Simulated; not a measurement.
# Minibands of SnSe2/MgBr2 superlattices, part 4 of 5

How do the layer thicknesses change the gap of SnSe2/MgBr2? The crystals are SnSe2 1T layers and MgBr2 1T layers, on a common net of side 3.835 Å (-0.1 % and +0.1 % against typed lattice constants near PBE's). Layer spacings come from each crystal relaxed along the normal on that net, and the joins take the mean spacing. The stacks are then relaxed. The first steps treat the bulk crystals alone. r2SCAN has lattice constants of its own, so the true strain differs.

r2SCAN+D3(BJ) DFT, plane waves, PAW files (the session's first sound run).

So far. Step 8 (Relaxing the interfaces, stack SnSe2 3 / MgBr2 9 …): The largest force component on a free atom ends at 0.0050 eV/Å. Step 9 (Band edges of the superlattice, atomic layers of each …): The searched edges give 1.19 eV, as on the mesh.

### 10. Minibands and complex bands along the stacking, atomic layers of each crystal 3×9, gap between the searched band edges 1.19213 eV

This step: r2SCAN DFT, plane waves, PAW files; complex bands by layer matching along the plane's normal.

The whole cell is now the period, so open channels are minibands and Im kz is the decay through the stack.

Input file input.yaml:

```yaml
crystal:
  lattice:
    - [3.835, 0.0, 0.0]
    - [-1.9175, 3.3212074235, 0.0]
    - [0.0, 0.0, 24.9947492933]
  atoms:
    - { symbol: Se, position: [0.3333333333, 0.6666666667, 4.71004e-05] }
    - { symbol: Sn, position: [0.0, 0.0, 0.0628061058] }
    - { symbol: Se, position: [0.6666666667, 0.3333333333, 0.1255651111] }
    - { symbol: Br, position: [0.3333333333, 0.6666666667, 0.2543454237] }
    - { symbol: Mg, position: [0.0, 0.0, 0.3140152495] }
    - { symbol: Br, position: [0.6666666667, 0.3333333333, 0.3737194878] }
    - { symbol: Br, position: [0.3333333333, 0.6666666667, 0.5031177072] }
    - { symbol: Mg, position: [0.0, 0.0, 0.5628061058] }
    - { symbol: Br, position: [0.6666666667, 0.3333333333, 0.6224945043] }
    - { symbol: Br, position: [0.3333333333, 0.6666666667, 0.7518927237] }
    - { symbol: Mg, position: [0.0, 0.0, 0.811596962] }
    - { symbol: Br, position: [0.6666666667, 0.3333333333, 0.8712667879] }
kpoints:
  mp_grid: { grid: [8, 8, 2] }
scf:
  occupations: { method: fixed }
  max_iter: 120
hamiltonian:
  xc: r2scan
output:
  eigenvalues: true
  transmission:
    leads: [[0, 0]]
    kpoints: [[0.0, 0.0], [0.0, -0.5]]
    e_range: [-1.5, 2.69]
    de: 0.06
```

Command:

```
dft run input.yaml --threads 4 --pin off --max-ram 10240MiB --backend cpu --events-out ev --progress --plain --runs-dir out
```

Numbers of over 12 decimals in the logs are rounded to 6 here.

Output:

```text
[...]
Crystal: 12 atoms, lattice volume = 318.354 Å³
Basis set: ecut = 500 eV, 7945 PW (Γ), exchange–correlation on 120×120×768 points (64 copies of the dense FFT grid, shifted against one another)
Bands: 71, of which v1, the nominal top of the filled ones, is band 59 counted from 1 (58 counted from 0)
Symmetry: 12 space group operations
[...]
k-points: 20 of 128
[...]
SCF iter   1: F=—  HF=-39547.807654 eV  |F-HF|=—  |Δ(HF+E_count)|=         —  Δρ=4.95e-3  dr2=1.23e-1  dr2_τ=2.99e-2  ethr=1.77e-3  ⟨swp⟩=5.0  Hψ=4669  notcnv=0  defer=170
[...]
SCF iter   7: F=-39547.926774 eV  HF=-39547.926774 eV  |F-HF|=2.77e-8  |Δ(HF+E_count)|=   6.64e-7  Δρ=3.93e-6  dr2=6.23e-8  dr2_τ=1.99e-9  ethr=8.47e-11  ⟨swp⟩=16.8  Hψ=7516  notcnv=0
SCF 1 converged in 7 iterations: F = -39547.926774 eV  dr2 = 6.23e-8
[...]
transmission: 40 of 80 steps passed
transmission: 80 of 80 steps passed
SCF converged after 7 iterations
Free energy (F): -39547.926774 eV
[...]
Internal energy: -39547.926774 eV  (E = F + TS)
E sigma→0 (E₀):  -39547.926774 eV
Fermi energy:    4.553257 eV
[...]
--- Band table (eV; the first three rows and the last of 20) ---
  k-point 0: bands = [... 55 lower, 4.0418, 4.0418, 4.4549, 4.4549, 6.6995, 8.1738, 8.6895, 9.1160, ... 8 higher]
  k-point 1: bands = [... 55 lower, 4.0418, 4.0418, 4.4549, 4.4549, 6.7037, 8.1695, 8.6821, 9.1324, ... 8 higher]
  k-point 2: bands = [... 55 lower, 3.5851, 3.7447, 3.9684, 4.5533, 7.1982, 8.8367, 9.2638, 9.6096, ... 8 higher]
  k-point 19: bands = [... 55 lower, 2.6081, 2.6803, 3.7102, 3.9145, 6.7335, 9.9444, 10.0623, 10.2971, ... 8 higher]
--- Transmission ---
  basis      : 127 plane waves across, 40 finite elements along
  points     : 2, as listed
  energies   : 70 from -1.500000 to 2.640000 eV about the Fermi level, 0.060000 eV apart; the leads are filled to 0.596426 eV, and channels, transmission and decay are at 0.600000 eV
  crystal 0  : Br6Mg3Se2Sn1, at the sites [0, 0], period 24.9947 Å: whole cells are its period
    offset         : up to 0.0000 Å between an atom of the period and one for which it stands
    channels       : 0.000000e0 a spin
    conductance    : none, the energies end too early or step too widely for 300 K: set another output.transmission.e_range or a lower de, or, where they end at an eighth of basis.ecutwfc, a higher one
    slowest decay  : 0.2577 /Å at (0.0000, 0.0000)
```

The job ended after 36 s (4 threads of Arm Neoverse V2, shared host; peak memory 1.8 GiB).

Numbers from this step:

```
decay constant at the filling level, zone centre          : 0.2577 Å⁻¹
decay constant at the filling level, slowest listed point : 0.2577 Å⁻¹
```

Lower lead, k parallel (0, 0); values up to 0.721 1/Å, a degenerate pair printed once or twice; energies at which all values exceed this have no row. Table of Im kz of the slowest decaying states by energy, zero at the highest filled level on the SCF mesh:

```
energy (eV)  decay 1 (Å⁻¹)  decay 2 (Å⁻¹)
      -1.50          0.264              -
      -1.38         0.0495          0.486
      -1.26         0.0866          0.572
      -1.14          0.105          0.621
      -1.08          0.110          0.638
      -0.96          0.113          0.662
      -0.84          0.105          0.675
      -0.72         0.0539          0.676
      -0.60          0.105          0.656
      -0.48          0.149          0.624
      -0.36          0.175          0.689
      -0.24          0.194          0.705
      -0.18          0.202          0.699
      -0.06          0.216          0.697
       0.00          0.222              -
       0.06          0.227              -
       0.18          0.236              -
       0.30          0.244              -
       0.42          0.251              -
       0.54          0.256              -
       0.60          0.258              -
       0.72          0.261              -
       0.84          0.263              -
       0.96          0.265              -
       1.08          0.265              -
       1.20          0.264              -
       1.32          0.261              -
       1.38          0.260              -
       1.50          0.255              -
       1.62          0.248              -
       1.74          0.239              -
       1.86          0.226              -
       1.98          0.204              -
       2.10          0.153              -
       2.22          0.167              -
       2.28          0.191              -
       2.40          0.214              -
       2.52          0.226              -
       2.64          0.233              -
```

Lower lead, k parallel (0, -0.5); values up to 0.721 1/Å, a degenerate pair printed once or twice; energies at which all values exceed this have no row. Im kz of the slowest decaying states against energy, zero at the highest filled level on the SCF mesh:

```
energy (eV)  decay 1 (Å⁻¹)  decay 2 (Å⁻¹)  decay 3 (Å⁻¹)
     -1.380          0.274          0.291          0.412
     -1.200          0.299          0.302          0.450
     -1.020          0.305          0.316          0.475
     -0.780          0.282          0.330          0.494
     -0.600          0.286          0.326          0.495
     -0.420          0.340          0.471              -
     -0.180          0.362          0.503              -
      0.000          0.371          0.547              -
      0.180          0.378          0.574              -
      0.420          0.382          0.599              -
      0.600          0.382          0.613              -
      0.780          0.378          0.625              -
      1.020          0.364          0.636              -
      1.200          0.228          0.374          0.643
      1.380          0.348          0.384          0.648
      1.620          0.372          0.389          0.652
      1.800          0.380          0.390          0.654
      1.980          0.384          0.389          0.656
      2.220          0.385          0.385          0.656
      2.400          0.382          0.384          0.654
      2.580          0.377          0.380          0.653
```

At +0.60 eV, the grid energy nearest the filling level (the middle of the gap on the SCF mesh), the slowest state at the listed wavevectors decays with κ = 0.258 Å⁻¹, its amplitude falling by e over 3.9 Å.

### 11. Relaxation, stack SnSe2 6 / MgBr2 6, atomic layers of each crystal 6×6

This step: r2SCAN+D3(BJ) DFT, plane waves, PAW files.

System of this step: SnSe2 (6) / MgBr2 (6). The cell holds 12 atoms: 4 Se, 2 Sn, 4 Br and 2 Mg. Its edges and angles: a = 3.835 Å, b = 3.835 Å, c = 24.938 Å, α = 90.0°, β = 90.0°, γ = 120.0°. Regions: 0: SnSe2, 6 atoms (4 Se and 2 Sn); 1: MgBr2, 6 atoms (4 Br and 2 Mg). The structure's axis is c.

The stack is relaxed at a fixed cell, since the spacings at the joins were only estimated. The total length stays as laid.

Input file input.yaml:

```yaml
crystal:
  lattice:
    - [3.835, 0.0, 0.0]
    - [-1.9175, 3.3212074235, 0.0]
    - [0.0, 0.0, 24.937571327]
  atoms:
    - { symbol: Se, position: [0.3333333333, 0.6666666667, 0.0] }
    - { symbol: Sn, position: [0.0, 0.0, 0.0629501104] }
    - { symbol: Se, position: [0.6666666667, 0.3333333333, 0.1259002208] }
    - { symbol: Se, position: [0.3333333333, 0.6666666667, 0.2488535779] }
    - { symbol: Sn, position: [0.0, 0.0, 0.3118036883] }
    - { symbol: Se, position: [0.6666666667, 0.3333333333, 0.3747537987] }
    - { symbol: Br, position: [0.3333333333, 0.6666666667, 0.5018647843] }
    - { symbol: Mg, position: [0.0, 0.0, 0.5618036883] }
    - { symbol: Br, position: [0.6666666667, 0.3333333333, 0.6217425922] }
    - { symbol: Br, position: [0.3333333333, 0.6666666667, 0.7530112064] }
    - { symbol: Mg, position: [0.0, 0.0, 0.8129501104] }
    - { symbol: Br, position: [0.6666666667, 0.3333333333, 0.8728890143] }
kpoints:
  mp_grid: { grid: [8, 8, 2] }
scf:
  occupations: { method: fixed }
  max_iter: 120
hamiltonian:
  xc: r2scan
  dispersion: d3bj
output:
  eigenvalues: false
  forces: true
relax:
  f_tol: 0.02
  max_steps: 40
```

Output:

```text
[...]
Crystal: 12 atoms, lattice volume = 317.626 Å³
Basis set: ecut = 500 eV, 7933 PW (Γ), exchange–correlation on 120×120×768 points (64 copies of the dense FFT grid, shifted against one another)
Bands: 84, of which v1, the nominal top of the filled ones, is band 70 counted from 1 (69 counted from 0)
Symmetry: 12 space group operations
[...]
k-points: 20 of 128
[...]
- { symbol: Sn, position: [-5.680353154383559e-19, 0, 0.311017] }
    - { symbol: Se, position: [0.666667, 0.333333, 0.373845] }
    - { symbol: Br, position: [0.333333, 0.666667, 0.502957] }
    - { symbol: Mg, position: [6.395356562929732e-19, 0, 0.562690] }
    - { symbol: Br, position: [0.666667, 0.333333, 0.622450] }
    - { symbol: Br, position: [0.333333, 0.666667, 0.752304] }
    - { symbol: Mg, position: [-6.395356562929733e-19, 0, 0.812064] }
    - { symbol: Br, position: [0.666667, 0.333333, 0.871797] }
[...]
[key lines of the parts left out:]
SCF converged after 2 iterations
Free energy (F): -49028.540590 eV
Fermi energy:    5.524785 eV
```

Run time: 48 s. Hardware: 4 threads; peak memory 1.9 GiB.

Step by step:

```
step  energy less that of the first step (eV)  largest force component (eV/Å)
   1                                   0.0000                          0.0355
   2                                   0.0225                          0.1014
   3                                  -0.0015                          0.0161
```

Relaxation step 2 was tried and not accepted.

The run keeps the 12 symmetry operations that it works with, so distortions that break them were not tested.

The atoms that moved most (Å):

```
atom     dx     dy      dz  length
 Br7  0.000  0.000   0.027   0.027
Br12  0.000  0.000  -0.027   0.027
 Se6  0.000  0.000  -0.023   0.023
 Se1  0.000  0.000   0.023   0.023
Mg11  0.000  0.000  -0.022   0.022
 Mg8  0.000  0.000   0.022   0.022
 Sn5  0.000  0.000  -0.020   0.020
 Sn2  0.000  0.000   0.020   0.020
```

The largest force component on a free atom ends at 0.016 eV/Å.

### 12. Band edges of the superlattice, atomic layers of each crystal 6×6

This step: r2SCAN DFT, plane waves, PAW files.

Another period, with its own band edges.

Input file input.yaml:

```yaml
crystal:
  lattice:
    - [3.835, 0.0, 0.0]
    - [-1.9175, 3.3212074235, 0.0]
    - [0.0, 0.0, 24.937571327]
  atoms:
    - { symbol: Se, position: [0.3333333333, 0.6666666667, 0.0009084378] }
    - { symbol: Sn, position: [0.0, 0.0, 0.0637369321] }
    - { symbol: Se, position: [0.6666666667, 0.3333333333, 0.126637822] }
    - { symbol: Se, position: [0.3333333333, 0.6666666667, 0.2481159767] }
    - { symbol: Sn, position: [0.0, 0.0, 0.3110168666] }
    - { symbol: Se, position: [0.6666666667, 0.3333333333, 0.3738453609] }
    - { symbol: Br, position: [0.3333333333, 0.6666666667, 0.5029565816] }
    - { symbol: Mg, position: [0.0, 0.0, 0.5626895496] }
    - { symbol: Br, position: [0.6666666667, 0.3333333333, 0.6224500016] }
    - { symbol: Br, position: [0.3333333333, 0.6666666667, 0.752303797] }
    - { symbol: Mg, position: [0.0, 0.0, 0.812064249] }
    - { symbol: Br, position: [0.6666666667, 0.3333333333, 0.8717972171] }
kpoints:
  mp_grid: { grid: [8, 8, 2] }
  band_path: { path: [VBM, CBM], npoints: 24 }
scf:
  occupations: { method: fixed }
  max_iter: 120
hamiltonian:
  xc: r2scan
output:
  eigenvalues: true
  write_potential: true
  write_density: true
  volumetric_format: npy
```

Output:

```text
[...]
Crystal: 12 atoms, lattice volume = 317.626 Å³
Basis set: ecut = 500 eV, 7933 PW (Γ), exchange–correlation on 120×120×768 points (64 copies of the dense FFT grid, shifted against one another)
Bands: 84, of which v1, the nominal top of the filled ones, is band 70 counted from 1 (69 counted from 0)
Symmetry: 12 space group operations
[...]
k-points: 20 of 128
[...]
--- Band table (eV; the first three rows and the last of 20) ---
  k-point 0: bands = [... 66 lower, 5.3266, 5.3266, 5.4122, 5.4122, 7.3546, 8.0672, 9.0885, 9.1359, ... 10 higher]
  k-point 1: bands = [... 66 lower, 5.3266, 5.3266, 5.4122, 5.4122, 7.3702, 8.0536, 9.0949, 9.1329, ... 10 higher]
  k-point 2: bands = [... 66 lower, 4.7384, 5.2785, 5.4089, 5.5247, 8.0381, 8.2349, 9.7320, 9.8727, ... 10 higher]
  k-point 19: bands = [... 66 lower, 4.2996, 4.5380, 4.9007, 5.0702, 7.4331, 7.8844, 10.8388, 10.9829, ... 10 higher]
[key lines of the parts left out:]
SCF converged after 8 iterations
Free energy (F): -49026.823162 eV
Fermi energy:    5.524682 eV
```

Wall time 1.7 min (4 threads); peak memory 1.9 GiB; 6.8 min of CPU time.

The electronic bands at the labelled points (eV, zero at the Fermi level (highest filled level under fixed occupations); v1 is the highest filled band, c1 the lowest empty one):

```
  point     v4     v3     v2     v1    c1    c2    c3    c4
    VBM  -0.91  -0.25  -0.12   0.00  2.54  2.71  4.26  4.51
halfway  -0.87  -0.42  -0.35  -0.15  1.56  1.86  4.60  4.85
    CBM  -0.89  -0.65  -0.49  -0.27  1.08  1.30  4.41  4.52
```

The searched edges give 1.07 eV, against 1.08 eV on the mesh.

(Continued in part 5 of 5.)

[Logs are printed without paths, hosts, clocks, repeated set-up lines and the standing remarks that a program may print on its own settings, such as how far it seeks lower states.]

[Hosts, paths, dates, database ids (printed as entryN), source tags and the programs' standing remarks are cut or masked in the printed files.]
